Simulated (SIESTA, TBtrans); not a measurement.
**Green-function transport: biphenyldithiolate between adatoms on two Al(111) faces, 3 x 3 cell, first of a series**

How does the conductance change along a series of junctions, the first being biphenyldithiolate between adatoms on two Al(111) faces, 3 x 3 cell? The current runs along the third cell vector; the first and last atoms are layers of the leads.

Main program and level: SIESTA 5.4.2 and TBtrans 5.4.2; PBE, numerical atomic orbitals (DZP), PseudoDojo norm-conserving files converted to PSML; Green functions with half-infinite leads, in the first sound run; inputs show where later runs differ.

Most raw output is cut from this account.

### 1. The starting structure

The cell holds 96 atoms: 74 Al, 2 S, 12 C and 8 H. Its edges and angles: a = 8.570 Å, b = 8.570 Å, c = 33.064 Å, α = 90.0°, β = 90.0°, γ = 60.0°. Regions: left electrode layer, 27 atoms (27 Al); scattering region, 42 atoms (20 Al, 2 S, 12 C and 8 H); right electrode layer, 27 atoms (27 Al). The structure's axis is c.

### 2. Bulk run of the lead

First the electrode alone: a periodic run of one principal layer, saved for the self-energies. Its Fermi level is the reference for all that follows.

Contents of ELEC.fdf:

```
SystemLabel ELEC
NumberOfAtoms 27
NumberOfSpecies 4
%block ChemicalSpeciesLabel
  1 13 Al
  2 16 S
  3 6 C
  4 1 H
%endblock ChemicalSpeciesLabel
LatticeConstant 1.0 Ang
%block LatticeVectors
  8.570134 0.000000 0.000000
  4.285067 7.421954 0.000000
  0.000000 0.000000 6.997485
%endblock LatticeVectors
AtomicCoordinatesFormat Ang
%block AtomicCoordinatesAndAtomicSpecies
  0.000000 0.000000 1.166248 1
  1.428356 2.473985 1.166248 1
  2.856711 4.947969 1.166248 1
  2.856711 0.000000 1.166248 1
  4.285067 2.473985 1.166248 1
  5.713423 4.947969 1.166248 1
  5.713423 0.000000 1.166248 1
  7.141778 2.473985 1.166248 1
  8.570134 4.947969 1.166248 1
  1.428356 0.824662 3.498743 1
  2.856711 3.298646 3.498743 1
  4.285067 5.772631 3.498743 1
  4.285067 0.824662 3.498743 1
  5.713423 3.298646 3.498743 1
  7.141778 5.772631 3.498743 1
  7.141778 0.824662 3.498743 1
  8.570134 3.298646 3.498743 1
  9.998490 5.772631 3.498743 1
  2.856711 1.649323 5.831238 1
  4.285067 4.123308 5.831238 1
  5.713423 6.597292 5.831238 1
  5.713423 1.649323 5.831238 1
  7.141778 4.123308 5.831238 1
  8.570134 6.597292 5.831238 1
  8.570134 1.649323 5.831238 1
  9.998490 4.123308 5.831238 1
  11.426846 6.597292 5.831238 1
%endblock AtomicCoordinatesAndAtomicSpecies
XC.Functional GGA
XC.Authors PBE
PAO.BasisSize DZP
PAO.EnergyShift 0.01 Ry
PAO.SplitNorm 0.15
Mesh.Cutoff 250 Ry
ElectronicTemperature 300 K
Spin non-polarized
MaxSCFIterations 200
SCF.MustConverge true
SCF.DM.Tolerance 0.0001
SCF.H.Tolerance 0.001 eV
SCF.Mixer.Method Pulay
SCF.Mixer.Weight 0.05
SCF.Mixer.History 10
WriteMullikenPop 1
%block kgrid.MonkhorstPack
  4 0 0 0.0
  0 4 0 0.0
  0 0 14 0.0
%endblock kgrid.MonkhorstPack
Diag.ParallelOverK true
TS.HS.Save true
TS.DE.Save true
```

Started as:

```sh
OMP_NUM_THREADS=1 mpirun -n 4 siesta ELEC.fdf > s0.lead.out
```

The job ended after 68 s (4 MPI ranks of Arm Neoverse V1, shared host; peak memory 1.5 GiB).

This step gave:

```
free energy                                    : -1700.6521 eV
Fermi energy                                   : -4.695 eV
orbitals                                       : 351
largest coupling past the next principal layer : 1.08e-7 eV
```

SIESTA lists orbital radii in bohr. The longest on the lead's atoms, 7.97 bohr, is 4.22 Å, so two such orbitals overlap up to 8.43 Å; the nearest atoms of layers two apart are 9.47 Å apart. The projectors of the pseudopotentials let the Hamiltonian reach a little farther than the overlap.

A principal layer may touch only the next one. The stored Hamiltonian's elements past the next layer are 1.1e-7 eV at most, small enough to leave out.

### 3. Self-consistent junction, 0 V, case twist 0°

This step: PBE, numerical atomic orbitals (DZP), PseudoDojo norm-conserving files converted to PSML; periodic run of the junction (SIESTA 5.4.2).

The junction runs as a periodic cell, and its Hamiltonian is saved for the transmission.

Contents of DEV.fdf:

```
SystemLabel DEV
NumberOfAtoms 96
NumberOfSpecies 4
%block ChemicalSpeciesLabel
  1 13 Al
  2 16 S
  3 6 C
  4 1 H
%endblock ChemicalSpeciesLabel
LatticeConstant 1.0 Ang
%block LatticeVectors
  8.570134 0.000000 0.000000
  4.285067 7.421954 0.000000
  0.000000 0.000000 33.063590
%endblock LatticeVectors
AtomicCoordinatesFormat Ang
%block AtomicCoordinatesAndAtomicSpecies
  0.000000 0.000000 1.166248 1
  1.428356 2.473985 1.166248 1
  2.856711 4.947969 1.166248 1
  2.856711 0.000000 1.166248 1
  4.285067 2.473985 1.166248 1
  5.713423 4.947969 1.166248 1
  5.713423 0.000000 1.166248 1
  7.141778 2.473985 1.166248 1
  8.570134 4.947969 1.166248 1
  1.428356 0.824662 3.498743 1
  2.856711 3.298646 3.498743 1
  4.285067 5.772631 3.498743 1
  4.285067 0.824662 3.498743 1
  5.713423 3.298646 3.498743 1
  7.141778 5.772631 3.498743 1
  7.141778 0.824662 3.498743 1
  8.570134 3.298646 3.498743 1
  9.998490 5.772631 3.498743 1
  2.856711 1.649323 5.831238 1
  4.285067 4.123308 5.831238 1
  5.713423 6.597292 5.831238 1
  5.713423 1.649323 5.831238 1
  7.141778 4.123308 5.831238 1
  8.570134 6.597292 5.831238 1
  8.570134 1.649323 5.831238 1
  9.998490 4.123308 5.831238 1
  11.426846 6.597292 5.831238 1
  4.285067 2.473985 7.930483 1
  2.302064 2.697928 8.856428 2
  2.319905 2.692774 10.634608 3
[... 60 atom lines left out ...]
  5.713423 1.649323 31.897343 1
  7.141778 4.123308 31.897343 1
  8.570134 6.597292 31.897343 1
  8.570134 1.649323 31.897343 1
  9.998490 4.123308 31.897343 1
  11.426846 6.597292 31.897343 1
%endblock AtomicCoordinatesAndAtomicSpecies
XC.Functional GGA
XC.Authors PBE
PAO.BasisSize DZP
PAO.EnergyShift 0.01 Ry
PAO.SplitNorm 0.15
Mesh.Cutoff 250 Ry
ElectronicTemperature 300 K
Spin non-polarized
MaxSCFIterations 200
SCF.MustConverge true
SCF.DM.Tolerance 0.0001
SCF.H.Tolerance 0.001 eV
SCF.Mixer.Method Pulay
SCF.Mixer.Weight 0.05
SCF.Mixer.History 10
WriteMullikenPop 1
%block kgrid.MonkhorstPack
  4 0 0 0.0
  0 4 0 0.0
  0 0 2 0.0
%endblock kgrid.MonkhorstPack
%block TS.Elecs
  Left
  Right
%endblock TS.Elecs
%block TS.Elec.Left
  HS ELEC.TSHS
  chemical-potential Left
  semi-inf-direction -A3
  electrode-position 1
  bulk false
  Eta 0.0001 eV
  Out-of-core true
  tbt.Out-of-core false
%endblock TS.Elec.Left
%block TS.Elec.Right
  HS ELEC.TSHS
  chemical-potential Right
  semi-inf-direction +A3
  electrode-position end -1
  bulk false
  Eta 0.0001 eV
  Out-of-core true
  tbt.Out-of-core false
%endblock TS.Elec.Right
%block TS.ChemPots
  Left
  Right
%endblock TS.ChemPots
%block TS.ChemPot.Left
  mu V/2
  contour.eq
    begin
      C-Left
      T-Left
    end
%endblock TS.ChemPot.Left
%block TS.Contour.C-Left
  part circle
  from -40.0 eV + V/2 to -10 kT + V/2
  points 25
  method g-legendre
%endblock TS.Contour.C-Left
%block TS.Contour.T-Left
  part tail
  from prev to inf
  points 10
  method g-fermi
%endblock TS.Contour.T-Left
%block TS.ChemPot.Right
  mu -V/2
  contour.eq
    begin
      C-Right
      T-Right
    end
%endblock TS.ChemPot.Right
%block TS.Contour.C-Right
  part circle
  from -40.0 eV - V/2 to -10 kT - V/2
  points 25
  method g-legendre
%endblock TS.Contour.C-Right
%block TS.Contour.T-Right
  part tail
  from prev to inf
  points 10
  method g-fermi
%endblock TS.Contour.T-Right
TS.Elecs.Neglect.Principal true
TS.Contours.Eq.Pole 2.5 eV
%block TS.Contours.nEq
  neq
%endblock TS.Contours.nEq
%block TS.Contour.nEq.neq
  part line
  from -|V|/2 - 5 kT to |V|/2 + 5 kT
  delta 0.02 eV
  method mid-rule
%endblock TS.Contour.nEq.neq
SaveElectrostaticPotential true
DM.UseSaveDM true
SolutionMethod diagon
TS.HS.Save true
```

Started as:

```sh
OMP_NUM_THREADS=1 mpirun -n 4 siesta DEV.fdf > s0.scf0.out
```

Wall time 20 min (4 MPI ranks); peak memory 2.4 GiB.

Numbers from this step:

```
free energy  : -7341.9237 eV
Fermi energy : -4.403 eV
orbitals     : 1184
```

This run is periodic; the leads' self-energies come in only at the next step. The largest force on an atom between the electrode layers is 1.1 eV/Å, so this geometry lies well off its minimum at this level.

### 4. Transmission at zero bias, case twist 0°

This step: PBE, numerical atomic orbitals (DZP), PseudoDojo norm-conserving files converted to PSML; Hamiltonian of the periodic cell between leads' self-energies (TBtrans 5.4.2).

With the Hamiltonian fixed, the transmission follows on an energy grid along the real axis; no further self-consistency is needed.

Contents of TBT.fdf:

```
TS.Voltage 0 eV
TBT.HS DEV.TSHS
%block TBT.k
  4 0 0 0.0
  0 4 0 0.0
  0 0 1 0.0
%endblock TBT.k
%block TBT.Contour.line
  from -1.02 eV to 1.02 eV
  delta 0.04 eV
  method mid-rule
%endblock TBT.Contour.line
TBT.T.Bulk true
TBT.DOS.Gf true
TBT.T.Eig 3
TBT.Elecs.Eta 0.0001 eV
%include DEV.fdf
```

Started as:

```sh
OMP_NUM_THREADS=1 mpirun -n 4 tbtrans TBT.fdf > s0.tbt0.out
```

The job ended after 11 min (4 MPI ranks; peak memory 0.61 GiB).

This step gave:

```yaml
transmission_at_the_fermi_level: 0.01097
open_channels_of_the_lead: 12.06
conductance: 0.01595 G₀
```

One spin. Transmission against energy, zero at the Fermi level:

| energy (eV) | transmission |
| --- | --- |
| -1.000 | 0.170 |
| -0.920 | 0.116 |
| -0.800 | 0.0752 |
| -0.720 | 0.0600 |
| -0.600 | 0.0421 |
| -0.520 | 0.0316 |
| -0.440 | 0.0325 |
| -0.400 | 0.0624 |
| -0.320 | 0.0170 |
| -0.240 | 0.0144 |
| -0.160 | 0.0133 |
| -0.040 | 0.0180 |
| 0.000 | 0.0110 |
| 0.040 | 0.0266 |
| 0.160 | 0.00970 |
| 0.240 | 0.0101 |
| 0.320 | 0.0110 |
| 0.440 | 0.0108 |
| 0.480 | 0.0145 |
| 0.520 | 0.0110 |
| 0.600 | 0.0104 |
| 0.720 | 0.0112 |
| 0.800 | 0.0125 |
| 0.920 | 0.0140 |
| 1.000 | 0.0155 |

At the mean Fermi level; k in fractions of b1, b2. Transmission by k:

| k1 | k2 | weight | t |
| --- | --- | --- | --- |
| -0.25 | -9.81e-18 | 0.125 | 0.009829 |
| 0 | 0 | 0.0625 | 0.01746 |
| 0.5 | 1.96e-17 | 0.0625 | 0.02055 |
| -0.25 | 0.25 | 0.125 | 0.01443 |
| 0 | 0.25 | 0.125 | 0.008523 |
| 0.25 | 0.25 | 0.125 | 0.008326 |
| 0.5 | 0.25 | 0.125 | 0.01159 |
| -0.25 | 0.5 | 0.125 | 0.01251 |
| 0 | 0.5 | 0.0625 | 0.001128 |
| 0.5 | 0.5 | 0.0625 | 0.005936 |

One spin. Open channels of the lead against energy, zero at the Fermi level:

```
energy (eV)  open channels of the lead
     -1.000                       11.3
     -0.960                       11.3
     -0.880                       12.1
     -0.840                       12.1
     -0.800                       12.1
     -0.720                       11.3
     -0.680                       11.3
     -0.640                       11.3
     -0.560                       11.7
     -0.520                       10.9
     -0.440                       10.9
     -0.400                       10.9
     -0.360                       10.9
     -0.280                       10.9
     -0.240                       11.7
     -0.200                       12.4
     -0.120                       11.7
     -0.080                       11.7
     -0.040                       12.1
      0.000                       12.1
      0.040                       12.1
      0.080                       12.1
      0.120                       11.3
      0.200                       11.7
      0.240                       12.4
      0.280                       12.4
      0.360                       12.1
      0.400                       12.1
      0.440                       12.1
      0.520                       12.4
      0.560                       12.4
      0.640                       12.4
      0.680                       12.4
      0.720                       12.4
      0.800                       13.9
      0.840                       13.9
      0.880                       14.7
      0.960                       14.7
      1.000                       15.1
```

The eigenchannel transmission by energy, zero at the Fermi level:

```
energy (eV)  channel 1  channel 2
     -1.000      0.170     6.2e-5
     -0.960      0.139     6.5e-5
     -0.880     0.0986     7.1e-5
     -0.840     0.0855     7.3e-5
     -0.800     0.0751     7.5e-5
     -0.720     0.0600     7.6e-5
     -0.680     0.0541     7.6e-5
     -0.640     0.0486     7.4e-5
     -0.560     0.0360     7.5e-5
     -0.520     0.0315     7.5e-5
     -0.440     0.0324     8.8e-5
     -0.400     0.0623     7.7e-5
     -0.360     0.0215     6.7e-5
     -0.280     0.0152     6.5e-5
     -0.240     0.0144     6.7e-5
     -0.200     0.0138     6.9e-5
     -0.120     0.0132     8.3e-5
     -0.080     0.0177     1.0e-4
     -0.040     0.0179     8.7e-5
      0.000     0.0109     6.7e-5
      0.040     0.0266     7.6e-5
      0.080     0.0100     7.1e-5
      0.120    0.00971     7.2e-5
      0.200    0.00971     8.2e-5
      0.240     0.0100     8.8e-5
      0.280     0.0101     9.1e-5
      0.360     0.0117     9.9e-5
      0.400     0.0113     9.2e-5
      0.440     0.0107     8.4e-5
      0.520     0.0109     8.5e-5
      0.560     0.0102     8.7e-5
      0.640     0.0105     9.2e-5
      0.680     0.0108     9.4e-5
      0.720     0.0111     9.6e-5
      0.800     0.0124     1.0e-4
      0.840     0.0130     1.0e-4
      0.880     0.0134     1.0e-4
      0.960     0.0145     1.1e-4
      1.000     0.0153     1.2e-4
```

The conductance is 0.0160 G0. That is a thermal mean; T at the Fermi level itself gives 0.0110 G0, and T(E) is not smooth near it. At the Fermi level one eigenchannel carries it, with T = 0.011 (means over the transverse mesh). By hand: With G0 = 2e²/h = 77.48 µS, G = 0.0160 × 77.48 µS = 1.24 µS, a resistance of 809 kΩ a cell.

### 5. The junction at zero bias, case twist 20°

This step: PBE, numerical atomic orbitals (DZP), PseudoDojo norm-conserving files converted to PSML; periodic run of the junction (SIESTA 5.4.2).

Changed here: twist 20°.

Edit DEV.fdf of step 3 so:

```diff
@@ -13,3 +13,3 @@
   4.285067 7.421954 0.000000
-  0.000000 0.000000 33.063590
+  0.000000 0.000000 33.083447
 %endblock LatticeVectors
@@ -45,11 +45,11 @@
   4.285067 2.473985 7.930483 1
-  2.302064 2.697928 8.856428 2
-  2.319905 2.692774 10.634608 3
+  6.201830 1.950689 8.874946 2
+  6.195803 2.055678 10.650111 3
 [... 60 atom lines left out ...]
-  5.713423 1.649323 31.897343 1
-  7.141778 4.123308 31.897343 1
-  8.570134 6.597292 31.897343 1
-  8.570134 1.649323 31.897343 1
-  9.998490 4.123308 31.897343 1
-  11.426846 6.597292 31.897343 1
+  5.713423 1.649323 31.917199 1
+  7.141778 4.123308 31.917199 1
+  8.570134 6.597292 31.917199 1
+  8.570134 1.649323 31.917199 1
+  9.998490 4.123308 31.917199 1
+  11.426846 6.597292 31.917199 1
 %endblock AtomicCoordinatesAndAtomicSpecies
```

Atom lines that are left out differ too.

Started as:

```sh
OMP_NUM_THREADS=1 mpirun -n 4 siesta DEV.fdf > s1.scf0.out
```

Elapsed: 19 min, on 4 MPI ranks; peak memory 2.4 GiB.

The largest force on an atom between the electrode layers is 1.1 eV/Å, so this geometry lies well off its minimum at this level.

### 6. Transmission at zero bias, case twist 20°

This step: PBE, numerical atomic orbitals (DZP), PseudoDojo norm-conserving files converted to PSML; Hamiltonian of the periodic cell between leads' self-energies (TBtrans 5.4.2).

TBT.fdf is that of step 4.

Started as:

```sh
OMP_NUM_THREADS=1 mpirun -n 4 tbtrans TBT.fdf > s1.tbt0.out
```

The job ended after 11 min (4 MPI ranks; peak memory 0.62 GiB).

One spin. Transmission against energy, zero at the Fermi level:

```
energy (eV)  transmission
     -1.000         0.151
     -0.920        0.0976
     -0.800        0.0591
     -0.720        0.0448
     -0.600        0.0298
     -0.520        0.0227
     -0.440        0.0246
     -0.400        0.0353
     -0.320        0.0129
     -0.240        0.0108
     -0.160       0.00965
     -0.080        0.0124
     -0.040        0.0122
      0.000       0.00771
      0.040        0.0155
      0.160       0.00690
      0.240       0.00726
      0.320       0.00784
      0.440       0.00775
      0.480        0.0113
      0.520       0.00846
      0.600       0.00772
      0.720       0.00832
      0.800       0.00913
      0.920       0.00993
      1.000        0.0109
```

The conductance is 0.0105 G0, 0.66 times that of the case twist 0°. That is a thermal mean; T at the Fermi level itself gives 0.00771 G0, and T(E) is not smooth near it. At the Fermi level one eigenchannel carries it, with T = 0.0077 (means over the transverse mesh).

### 7. The junction at zero bias, case twist 40°

This step: PBE, numerical atomic orbitals (DZP), PseudoDojo norm-conserving files converted to PSML; periodic run of the junction (SIESTA 5.4.2).

System of this step: biphenyldithiolate between adatoms on two Al(111) faces, 3 x 3 cell. The cell holds 96 atoms: 74 Al, 2 S, 12 C and 8 H. Cell: a = 8.570 Å, b = 8.570 Å, c = 33.138 Å, α = 90.0°, β = 90.0°, γ = 60.0°. Regions: left electrode layer, 27 atoms (27 Al); scattering region, 42 atoms (20 Al, 2 S, 12 C and 8 H); right electrode layer, 27 atoms (27 Al). The structure's axis is c.

Changed here: twist 40°.

Edit DEV.fdf of step 5 so:

```diff
@@ -13,3 +13,3 @@
   4.285067 7.421954 0.000000
-  0.000000 0.000000 33.083447
+  0.000000 0.000000 33.138449
 %endblock LatticeVectors
@@ -45,11 +45,11 @@
   4.285067 2.473985 7.930483 1
-  6.201830 1.950689 8.874946 2
-  6.195803 2.055678 10.650111 3
+  6.064045 1.647069 8.926114 2
+  6.073560 1.847624 10.693020 3
 [... 60 atom lines left out ...]
-  5.713423 1.649323 31.917199 1
-  7.141778 4.123308 31.917199 1
-  8.570134 6.597292 31.917199 1
-  8.570134 1.649323 31.917199 1
-  9.998490 4.123308 31.917199 1
-  11.426846 6.597292 31.917199 1
+  5.713423 1.649323 31.972202 1
+  7.141778 4.123308 31.972202 1
+  8.570134 6.597292 31.972202 1
+  8.570134 1.649323 31.972202 1
+  9.998490 4.123308 31.972202 1
+  11.426846 6.597292 31.972202 1
 %endblock AtomicCoordinatesAndAtomicSpecies
```

Atom lines that are left out differ too.

Started as:

```sh
OMP_NUM_THREADS=1 mpirun -n 4 siesta DEV.fdf > s2.scf0.out
```

Elapsed: 19 min, on 4 MPI ranks; peak memory 2.4 GiB.

The largest force on an atom between the electrode layers is 1.0 eV/Å, so this geometry lies well off its minimum at this level.

### 8. Transmission at zero bias, case twist 40°

This step: PBE, numerical atomic orbitals (DZP), PseudoDojo norm-conserving files converted to PSML; Hamiltonian of the periodic cell between leads' self-energies (TBtrans 5.4.2).

TBT.fdf is that of step 6.

Started as:

```sh
OMP_NUM_THREADS=1 mpirun -n 4 tbtrans TBT.fdf > s2.tbt0.out
```

The job ended after 11 min (4 MPI ranks; peak memory 0.62 GiB).

One spin. Table of transmission by energy, zero at the Fermi level:

```
energy (eV)  transmission
     -1.000        0.0865
     -0.960        0.0685
     -0.880        0.0460
     -0.840        0.0389
     -0.800        0.0333
     -0.720        0.0249
     -0.680        0.0217
     -0.640        0.0190
     -0.560        0.0150
     -0.520        0.0127
     -0.440        0.0143
     -0.400        0.0143
     -0.360       0.00865
     -0.280       0.00652
     -0.240       0.00610
     -0.200       0.00578
     -0.120       0.00540
     -0.080       0.00727
     -0.040       0.00666
      0.000       0.00426
      0.040       0.00472
      0.080       0.00387
      0.120       0.00389
      0.200       0.00407
      0.240       0.00421
      0.280       0.00427
      0.360       0.00516
      0.400       0.00465
      0.440       0.00427
      0.480       0.00577
      0.520       0.00487
      0.560       0.00437
      0.640       0.00444
      0.680       0.00453
      0.720       0.00464
      0.800       0.00500
      0.840       0.00509
      0.880       0.00512
      0.960       0.00546
      1.000       0.00569
```

The conductance is 0.00509 G0, 0.32 times that of the case twist 0°. That is a thermal mean; T at the Fermi level itself gives 0.00426 G0, and T(E) is not smooth near it. At the Fermi level one eigenchannel carries it, with T = 0.0042 (means over the transverse mesh).

### 9. Self-consistent junction, 0 V, case twist 60°

This step: PBE, numerical atomic orbitals (DZP), PseudoDojo norm-conserving files converted to PSML; periodic run of the junction (SIESTA 5.4.2).

System of this step: biphenyldithiolate between adatoms on two Al(111) faces, 3 x 3 cell. The cell holds 96 atoms: 74 Al, 2 S, 12 C and 8 H. Cell: a = 8.570 Å, b = 8.570 Å, c = 33.222 Å, α = 90.0°, β = 90.0°, γ = 60.0°. Regions: left electrode layer, 27 atoms (27 Al); scattering region, 42 atoms (20 Al, 2 S, 12 C and 8 H); right electrode layer, 27 atoms (27 Al). The structure's axis is c.

Changed here: twist 60°.

Edit DEV.fdf of step 7 so:

```diff
@@ -13,3 +13,3 @@
   4.285067 7.421954 0.000000
-  0.000000 0.000000 33.138449
+  0.000000 0.000000 33.221596
 %endblock LatticeVectors
@@ -45,11 +45,11 @@
   4.285067 2.473985 7.930483 1
-  6.064045 1.647069 8.926114 2
-  6.073560 1.847624 10.693020 3
+  5.823742 1.324268 9.003082 2
+  5.861706 1.611176 10.757650 3
 [... 60 atom lines left out ...]
-  5.713423 1.649323 31.972202 1
-  7.141778 4.123308 31.972202 1
-  8.570134 6.597292 31.972202 1
-  8.570134 1.649323 31.972202 1
-  9.998490 4.123308 31.972202 1
-  11.426846 6.597292 31.972202 1
+  5.713423 1.649323 32.055348 1
+  7.141778 4.123308 32.055348 1
+  8.570134 6.597292 32.055348 1
+  8.570134 1.649323 32.055348 1
+  9.998490 4.123308 32.055348 1
+  11.426846 6.597292 32.055348 1
 %endblock AtomicCoordinatesAndAtomicSpecies
```

Atom lines that are left out differ too.

Started as:

```sh
OMP_NUM_THREADS=1 mpirun -n 4 siesta DEV.fdf > s3.scf0.out
```

It took 17 min on 4 MPI ranks; peak memory 2.4 GiB.

The largest force on an atom between the electrode layers is 1.0 eV/Å, so this geometry lies well off its minimum at this level.

(Part 1 of 2 ends here.)

[Logs are printed without paths, hosts, clocks, repeated set-up lines and the standing remarks that a program may print on its own settings, such as how far it seeks lower states.]

[Hosts, paths, dates, database ids (printed as entryN), source tags and the programs' standing remarks are cut or masked in the printed files.]
